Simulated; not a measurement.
# GaAs monolayer: modes against uniaxial strain along the armchair direction, normal to a, with the width clamped, part 3 of 3

Aim: how do the optical modes of GaAs monolayer shift and split under this strain?

DFT PBEsol, scalar-relativistic, plane waves, PAW; PAW set soft_1.

So far, highest optical mode at the zone centre (no LO-TO term) (cm⁻¹): step 4 (zone-centre response at rest) 294; step 6 (strain 5 %) 274.

**7. A member of the series: uniaxial strain of -3 % along the armchair direction, normal to a, with the width clamped**

The cell takes a uniaxial strain of -3 % along the armchair direction, normal to a, with the width clamped. The cell is held, and the atoms relax in it.

input.yaml reads:

```yaml
crystal:
  lattice:
    - [3.9909098697, 0.0, 0.0]
    - [-1.9954549348, 3.3525424514, 0.0]
    - [0.0, 0.0, 24.9]
  atoms:
    - { symbol: Ga, position: [0.3321333096, 0.6642666192, 0.413344395] }
    - { symbol: As, position: [0.6678666904, 0.3357333808, 0.3898684564] }
  periodic: [true, true, false]
kpoints:
  mp_grid: { grid: [9, 9, 1] }
hamiltonian:
  xc: pbesol
  pseudopotentials: { kind: paw, paw: { folder: soft_1 }, xc_functional: pbe }
scf:
  occupations: { method: gaussian, width: 0.02 }
output:
  forces: true
  stress: true
  eigenvalues: true
relax:
  adjacent_minimum: "off"
  f_tol: 0.001
  max_steps: 60
```

Started as:

```console
$ dft run input.yaml --threads 4 --pin off --max-ram 16384MiB --backend cpu --events-out ev --progress --plain --runs-dir out
```

Numbers of over 12 decimals in the logs are rounded to 6 here.

The program printed:

```text
[...]
Crystal: 2 atoms, lattice volume = 333.154 Å³
Basis set: ecut = 420 eV, 6571 PW (Γ), exchange–correlation on 54×54×360 points (8 copies of the dense FFT grid, shifted against one another)
Bands: 18, of which v1, the nominal top of the filled ones, is band 14 counted from 1 (13 counted from 0)
Symmetry: 2 space group operations
[...]
--- Relaxed structure (4 steps of the walk, 4 accepted, 0 SCFs on fresh bases) ---
  F+E_penalty+E_count = -8555.87283100 eV   max|allowed force component| = 3.783e-4 eV/Å
  cell:  # Å, volume = 333.1544 Å³
    - [3.9909098697, -2.97602897039915e-11, 0.0]
    - [-1.995454934825, 3.352542, 0.0]
    - [0.0, 0.0, 24.9]
  atoms:
    - { symbol: Ga, position: [0.331469, 0.662939, 0.413625] }
    - { symbol: As, position: [0.668531, 0.337061, 0.389588] }
[key lines of the parts left out:]
SCF converged after 5 iterations
Free energy (F): -8555.872831 eV
Fermi energy:    -4.316938 eV
P = ½ c Tr σ = 1.1539 N/m
```

Elapsed: 17 s, on 4 threads of Arm Neoverse V1, shared host; peak memory 0.65 GiB; 66 s of CPU time.

The steps of the relaxation:

```csv
step,energy less that of the first step (eV),largest force component (eV/Å)
1,0.0000,0.1157
2,-0.0007,0.0330
3,-0.0008,0.0003
4,-0.0008,0.0004
```

Forces are held to the 2 operations that the run works with; a distortion that breaks them can't arise in this run.

The relaxed structure:

```xyz
2
Lattice="3.9909 0.0000 0.0000 -1.9955 3.3525 0.0000 0.0000 0.0000 24.9000" Properties=species:S:1:pos:R:3
Ga    0.0000    2.2225   10.2993
As    1.9955    1.1300    9.7007
```

This step gave:

```
gap on the k-mesh : 1.465 eV
area per atom     : 6.69 Å²
```

The largest force component left is 0.38 meV/Å.

**8. Modes of this member: uniaxial strain of -3 % along the armchair direction, normal to a, with the width clamped**

The zone-centre modes follow for uniaxial strain of -3 % along the armchair direction, normal to a, with the width clamped.

input.yaml, the sections that differ from step 7:

```yaml
crystal:
  lattice:
    - [3.9909098697, 0.0, 0.0]
    - [-1.9954549348, 3.3525424514, 0.0]
    - [0.0, 0.0, 24.9]
  atoms:
    - { symbol: Ga, position: [0.3314692879, 0.6629385757, 0.4136246477] }
    - { symbol: As, position: [0.6685307121, 0.3370614243, 0.3895882037] }
  periodic: [true, true, false]
scf:
  occupations: { method: fixed }
output:
  eigenvalues: true
phonons:
  method: dfpt
# kpoints, hamiltonian: as in step 7
# relax: removed
```

The program printed:

```text
[...]
Crystal: 2 atoms, lattice volume = 333.154 Å³
Basis set: ecut = 420 eV, 6571 PW (Γ), exchange–correlation on 54×54×360 points (8 copies of the dense FFT grid, shifted against one another)
Bands: 18, of which v1, the nominal top of the filled ones, is band 14 counted from 1 (13 counted from 0)
Symmetry: 2 space group operations
k-points: 25 of 81 (time reversal used)
[...]
k-point 2: bands = [... 10 lower, -16.0962, -8.6181, -6.8534, -6.1411, -2.5166, -1.6150 (-1.6150°), 0.2312, 0.5124]
  k-point 24: bands = [... 10 lower, -15.3270, -10.4806, -7.6132, -6.0826, -2.6421, 0.2866 (0.2866°), 0.4369, 1.3527]
  ° read free of the cell's end (the report's vacuum.weakly_bound_levels)
[...]
ASR residual: 1.586e-4 → 0.000e0 eV/Å²; symmetrization residual: 2.282e-5 eV/Å²
  ASR residual per site (eV/Å²): 6.39e-5 1.59e-4
  Γ frequencies (cm⁻¹): 0.00 0.00 0.00 148.23 304.34 306.59
[...]
[key lines of the parts left out:]
SCF converged after 11 iterations
Free energy (F): -8555.872831 eV
Fermi energy:    -5.049528 eV
```

It took 28 s on 4 threads; peak memory 1 GiB.

This step gave:

| Property | Result |
| --- | --- |
| sum-rule residual before enforcement | 1.59e-4 eV/Å² |
| highest optical mode at the zone centre (no LO-TO term) | 306.6 cm⁻¹ |
| lowest optical zone-centre mode | 148.2 cm⁻¹ |

Without the LO-TO term. Patterns of degenerate modes are one choice out of their space. The modes at Γ (shares of kinetic energy by element, %):

```csv
mode,frequency (cm⁻¹),symmetry,Ga %,As %
1,0.0,acoustic,48,52
2,0.0,acoustic,48,52
3,0.0,acoustic,48,52
4,148.2,A',52,48
5,304.3,A'',52,48
6,306.6,A',52,48
```

The lowest optical mode is real, 148 cm⁻¹, and the highest lies at 306.6 cm⁻¹.

Between step 4 and this run (strain -3 %) the value for the highest optical mode at the zone centre (no LO-TO term) moves from 294 cm⁻¹ to 307 cm⁻¹ (+4 %).

**9. The series together**

The members are set side by side, also those not shown above.

Energies are extrapolated to zero smearing, and E0 is that at rest; the cell is clamped and the atoms are relaxed. State of the crystal along the series:

```csv
strain (%),E - E0 (meV/atom),gap on mesh (eV)
-3,10.74,1.465
-2,4.728,1.446
-1,1.167,1.406
0,0,1.274
1,1.151,1.143
2,4.551,1.013
3,10.11,0.8845
4,17.75,0.7597
5,27.36,0.6389
```

Optical modes are counted from below at rest and tracked from member to member by their patterns, and modes that stay within 0.3 cm⁻¹ of each other stand once; labels, where given, are those at rest, then, where named, those of the strained cell; the cell is clamped and the atoms are relaxed. Optical modes along the series:

```csv
strain (%),optical mode 1 A1 to A' (cm⁻¹),optical mode 2 E to A' single part (cm⁻¹),optical mode 3 E to A'' single part (cm⁻¹)
-3,148.2,306.6,304.3
-2,145.1,302.7,300.9
-1,142.2,298.4,297.3
0,139.7,293.6,293.6
1,137.4,288.5,289.9
2,135.3,283.1,286
3,133.6,277.3,282.1
4,132.1,271.1,278.2
5,131,264.7,274.3
```

Value and slope at zero strain of a cubic (a lower polynomial where under five rows exist) through the rows within 2 % of rest. Slopes at rest:

```csv
mode,frequency (cm⁻¹),shift per percent of strain (cm⁻¹)
optical mode 1 A1 to A',139.7,-2.44
optical mode 2 E to A' single part,293.6,-4.92
optical mode 3 E to A'' single part,293.6,-3.74
```

**10. Results**

```json
{
 "members": "9",
 "highest optical mode at the zone centre (no LO-TO term), at rest": "293.6 cm⁻¹",
 "optical mode 1 A1 to A', shift per percent": "-2.44 cm⁻¹",
 "optical mode 2 E to A' single part, shift per percent": "-4.92 cm⁻¹",
 "optical mode 3 E to A'' single part, shift per percent": "-3.74 cm⁻¹"
}
```

The strain lowers the symmetry: the level at 293.6 cm⁻¹ splits, into 264.7 and 274.3 cm⁻¹ at +5 %. The fastest shift in the table of slopes is -4.9 cm⁻¹ for each percent (optical mode 2 E to A' single part). The width is clamped, so the contraction across the strain that a free sheet shows is left out. These are harmonic frequencies at zero temperature: anharmonic shifts, linewidths and thermal expansion are left out. The starting cell was built on a prototype and not taken from a measurement. The PAW files were made for PBE; the program adapts parts of them to the functional of the run, but their partial waves stay those of PBE, an approximation that was not tested in this session. Only the zone centre was solved, so an instability at another wavevector cannot show here. In a sheet the LO-TO splitting vanishes at the zone centre, so no such term is missing here.

[Logs are printed without paths, hosts, clocks, repeated set-up lines and the standing remarks that a program may print on its own settings, such as how far it seeks lower states.]

[Hosts, paths, dates, database ids (printed as entryN), source tags and the programs' standing remarks are cut or masked in the printed files.]
